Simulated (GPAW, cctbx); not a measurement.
## Bonding in MgI2 as X-rays see it

Aim: compute the bonding part of the density of MgI2, find which reflections carry it, and see how it biases an ordinary refinement.

The structure was built from the CdI2 structure type, with a starting volume within about 10 % of a database entry's, and then relaxed; it need not be the stable form. All numbers below are calculated.

**1. Relax the structure**

The density hangs on the geometry, so cell and atoms are relaxed first, with the symmetry held. The cutoff is set higher than for the density because stress converges slowly with plane waves.

Settings: GPAW 26.7.0, PBE, 570 eV, 4×4×2 k-points (along the axes of the calculation cell), Fermi–Dirac width 0.05 eV, BFGS to 0.03 eV/Å.

```text
cell
1.0
     4.350611285    0.000000000    0.000000000
    -2.175305642    3.767739895    0.000000000
     0.000000000    0.000000000    6.999062914
Mg I
1 2
Direct
0.000000000 0.000000000 0.000000000
0.333333333 0.666666667 0.250000000
0.666666667 0.333333333 0.750000000
```

```console
$ OMP_NUM_THREADS=1 gpaw python run.py > gpaw.log
```

```text
BFGS:    0       -7.684387        0.588906
BFGS:    1       -7.704379        0.531873
BFGS:    2       -7.778795        0.259073
BFGS:    3       -7.781038        0.157628
...
BFGS:    9       -7.803759        0.107406
BFGS:   10       -7.807628        0.061035
BFGS:   11       -7.808827        0.015578
cell  4.2155 4.2155 7.7967  90.00 90.00 120.00
volume 119.989 A^3, largest force 0.000 eV/A, largest stress 0.06 GPa
```

The cell moved far, while the k-mesh and basis were chosen for the start, so the final shape may be somewhat biased.

After 11 steps the volume has changed by +4.6 % and the energy by -0.124 eV; the largest stress left is 0.06 GPa. It took 3.1 min on 1 core of Intel(R) Xeon(R) Processor @ 2.80GHz (Skylake/Cascade Lake) (shared host), peak memory 0.23 GiB.

Relaxed structure: P-3m1 (no. 164), a = 4.2155 Å, b = 4.2155 Å, c = 7.7967 Å, α = 90.00°, β = 90.00°, γ = 120.00°.

| atom | mult. | x | y | z |
| --- | --- | --- | --- | --- |
| I1 | 2 | 1/3 | 2/3 | 0.2140 |
| Mg1 | 1 | 0 | 0 | 0 |

**2. Density and charge transfer**

X-rays see the whole electron density, so the PAW density is rebuilt with its core regions. Subtracting spherical free atoms from the same code cancels the cores and leaves the deformation density Δρ, the part due to bonding.

Settings: PBE, 450 eV, 5×5×3 k-points (along the axes of the calculation cell), Fermi–Dirac width 0.05 eV; primitive cell of 3 atoms.

```console
$ OMP_NUM_THREADS=1 gpaw python run.py > gpaw.log
```

```text
|iter:   1|       0s |   -7.924750 | -0.21 |       |
|iter:   2|       3s |   -7.899826 | -2.10 | -1.35 |
|iter:   3|       5s |   -7.804870 | -1.60 | -1.38 |
...
|iter:   8|      16s |   -7.805143c| -6.10 | -4.01c|
|iter:   9|      18s |   -7.805143c| -6.97 | -4.80c|
|iter:  10|      19s |   -7.805143c| -7.48c| -5.52c|
```

```text
grid (42, 42, 80)  electrons 118.000  moved by bonding 0.485 e
deformation density beyond 0.5 A of the nuclei: max 0.062, min -0.051 e/A^3
atom        x       y       z   Voronoi charge  moment
I 1    0.3333  0.6667  0.2140     -0.144       0.00
I 2    0.6667  0.3333  0.7860     -0.144       0.00
Mg3    0.0000  0.0000  0.0000      0.287       0.00
mean inner potential of superposed free atoms 10.668 V
total magnetic moment 0.000 muB
```

Deformation density in a plane through the shortest contact of the I atom at the origin, in 0.01 e/Å³ (clipped at ±99); x from -1.6 to 4.6 Å, y from 2.4 down to -2.4 Å:

```text
  3  -1  -4  -2   0  -4  -3   1   4   1  -3  -2  -1   0   0   0
  1  -1  -3  -3  -2  -3  -2   0   2   2   3   4   4   2   0   0
  0   0   0   2   3   2   0   0   1   2   4   6   4   2   0   0
  0   0   2   5   6   4   2   1   0   0   0   1   0  -1   0   0
  0   0   1   2   1   1   2   2   0  -3  -4  -3  -4  -3  -1   2
  0   0   0  -1   .  -3   2   4   1  -3  -1   .   0  -4   0   4
  0   0   1   .   .   2   2   6   2  -3   .   .   .  -3   1   6
  0   0   2   0   .  -1   3   5   1  -3  -1   .   0  -4   0   4
  0   0   1   2   1   0   1   2   0  -3  -4  -3  -4  -3  -1   2
  0   0   0   0   0   0   0   0   0  -1   0   1   1   0   0   1
  0   0   0   0   0   0   0   0   0   1   4   6   4   2   1   0
  0   0   0   0   0   0   0   0   0   1   3   4   3   2   2   0
  0   0   0   0   0   0   0   0   0   0   0  -2  -3   0   3   2
```

Atoms in or within 0.15 Å of the plane: I (0.0, 0.0), Mg (3.0, 0.0) Å. Dots mark points within about 0.45 Å of a nucleus; large values next to them are atomic features.

I gains most (-0.14 e) and Mg loses most (+0.29 e), as electronegativity suggests. Such charges fall far short of formal ones, since overlapping free atoms already put density on their neighbours. Along the shortest contact from the I atom at the map's origin, I–Mg at 2.95 Å, Δρ is +0.05 e/Å³ at the midpoint and highest, +0.06, 1.23 Å from I (points within 0.5 Å of a nucleus left out): little piles up between the atoms. Point values carry grid noise of about 0.01 e/Å³. The run needed 10 iterations, 30 s.

**3. From the density to structure factors**

The Fourier components of Δρ, added to those of the free atoms, give the static X-ray structure factors; the Mott–Bethe relation turns them into the Fourier components V of the potential that fast electrons feel.

```text
static structure factors of the conventional cell: F in electrons, V (Mott-Bethe) in volts
   h  k  l      d  |F| table  |F| free   |F| DFT   change   |V| free  |V| DFT  change %
   0  0  1  7.7967    34.221    34.250    34.220   -0.029     3.522    3.590      1.9
   0  0  2  3.8983    75.052    75.061    75.246    0.185     4.808    4.700     -2.2
   1  0  0  3.6507    36.882    36.879    37.068    0.189     2.098    2.002     -4.6
   1  0  1  3.3062    77.750    77.781    78.044    0.263     4.829    4.719     -2.3
   1  0 -1  3.3062    76.255    76.310    76.302   -0.008     5.540    5.544      0.1
   1  0  2  2.6647    15.062    15.062    14.900   -0.162     1.219    1.263      3.6
   1  0 -2  2.6647    80.372    80.417    80.403   -0.014     5.254    5.258      0.1
   0  0  3  2.5989    44.913    44.957    45.157    0.201     2.467    2.416     -2.1
   1  0  3  2.1172    87.539    87.571    87.449   -0.122     4.993    5.014      0.4
   1  0 -3  2.1172    20.674    20.714    20.698   -0.015     0.942    0.944      0.3
   1  1  0  2.1077    88.361    88.394    88.281   -0.112     5.024    5.043      0.4
   1  1  1  2.0347    25.875    25.863    25.777   -0.086     1.566    1.580      0.9
   0  0  4  1.9492    56.156    56.159    56.017   -0.141     3.099    3.120      0.7
   1  1  2  1.8541    60.973    61.029    60.990   -0.039     2.930    2.935      0.2
```

The largest X-ray change is +0.26 e on 101, 0.3 % of |F|. For electrons V goes as (Z − F)/g², so a change of F counts against Z − F, which is small at low angle and wherever the atoms' terms cancel: |V| of 100 moves by -4.6 % (2.10 to 2.00 V) against +0.5 % in |F|. The last three rows still change by up to 0.14 e; the table stops while the angles are still low. The tabulated Hartree–Fock atoms differ from the free DFT atoms by up to 0.06 e, so the choice of reference atom matters too.

**4. The functional ladder**

The same geometry is run with other functionals, to see whether the bonding signal is larger than the spread between approximations. Free atoms are LDA for LDA and PBE otherwise, meta-GGAs and hybrids keep PBE cores; hybrids take a coarser mesh, so PBE is repeated on it.

```csv
run,ΔF 101 (e),ΔF 003 (e),ΔF 100 (e),q(I) (e),moved (e),time
PBE,+0.263,+0.201,+0.189,-0.144,0.485,30 s
LDA,+0.244,+0.200,+0.180,-0.138,0.452,31 s
revPBE,+0.281,+0.201,+0.201,-0.152,0.524,26 s
HSE06 3×3×2,+0.289,+0.201,+0.214,-0.169,0.557,37 min
PBE 3×3×2,+0.280,+0.200,+0.198,-0.149,0.504,20 s
```

At the base's settings ΔF(101) spans +0.244 to +0.281 e, a spread of 14 % of the PBE value; over the three listed reflections the spread is at most 14 %, so sign and size hold across the functionals. Like for like on the coarse mesh, ΔF(101) goes from +0.280 e (PBE) to +0.289 e (HSE06), at 113 times the time; the mesh alone moves PBE by +0.017 e. The hybrid runs use crystal symmetry and a single coarse mesh, with no separate check of either. Times are from shared hosts.

**5. What a spherical-atom refinement makes of it**

Routine crystallography fits spherical atoms. To see the bias, intensities are simulated from tabulated atoms plus the DFT change ΔF, so that bonding alone can misfit (4056 reflections of the full sphere, merged to the counts below, to 0.5 Å, 0.5 % proportional noise plus counting noise, assumed isotropic U as listed, Δρ smeared by the mean U) and refined with cctbx over different ranges.

| range | data | R1 | GooF | U I1 (true 0.0031) | U Mg1 (true 0.0052) | largest shift (Å) | Δρ max, min (e/Å³) |
| --- | --- | --- | --- | --- | --- | --- | --- |
| all data | 435 | 0.0022 | 0.99 | 0.0031 | 0.0052 | 0.0000 | 0.15, -0.26 |
| low resolution, d > 0.84 | 106 | 0.0021 | 1.18 | 0.0031 | 0.0051 | 0.0000 | 0.08, -0.08 |
| high order, d < 0.75 | 293 | 0.0023 | 0.93 | 0.0031 | 0.0053 | 0.0000 | 0.14, -0.21 |
| occupancies free, d > 0.7 | 175 | 0.0020 | 1.05 | 0.0031 | 0.0051 | 0.0001 | 0.08, -0.11 |

With all data GooF is 0.99, so at this noise the bonding hardly shows; the top residual peak, near noise level, lies 1.20 Å from I and 2.32 Å from Mg. No U is off by more than 3 s.u. at low resolution. With I1 held at 1 and the scale free, the other occupancies refine to Mg1 1.000(0.002), within three s.u. of full.

**6. Answer**

Bonding moves 0.48 e in the primitive cell of MgI2 and changes the structure factors of the conventional cell in the table above by at most 0.26 e (101, 0.3 %), and among reflections above 2 % of the strongest by up to 1.1 % (102). The shortest bond, I–Mg, has Δρ = +0.05 e/Å³ at its midpoint. At the base's settings ΔF(101) spans +0.244 to +0.281 e, a spread of 14 % of the PBE value; over the three listed reflections the spread is at most 14 %, so sign and size hold across the functionals. With all data GooF is 0.99, so at this noise the bonding hardly shows. Limits: static density, frozen cores, no spin–orbit coupling.

[Outputs are excerpts: Python notices, other lines and further rows are left out; steps that failed or that the build refused (PBEsol, TPSS) are not shown.]

[Logs are printed without paths, hosts, clocks, repeated set-up lines and the standing remarks that a program may print on its own settings, such as how far it seeks lower states.]
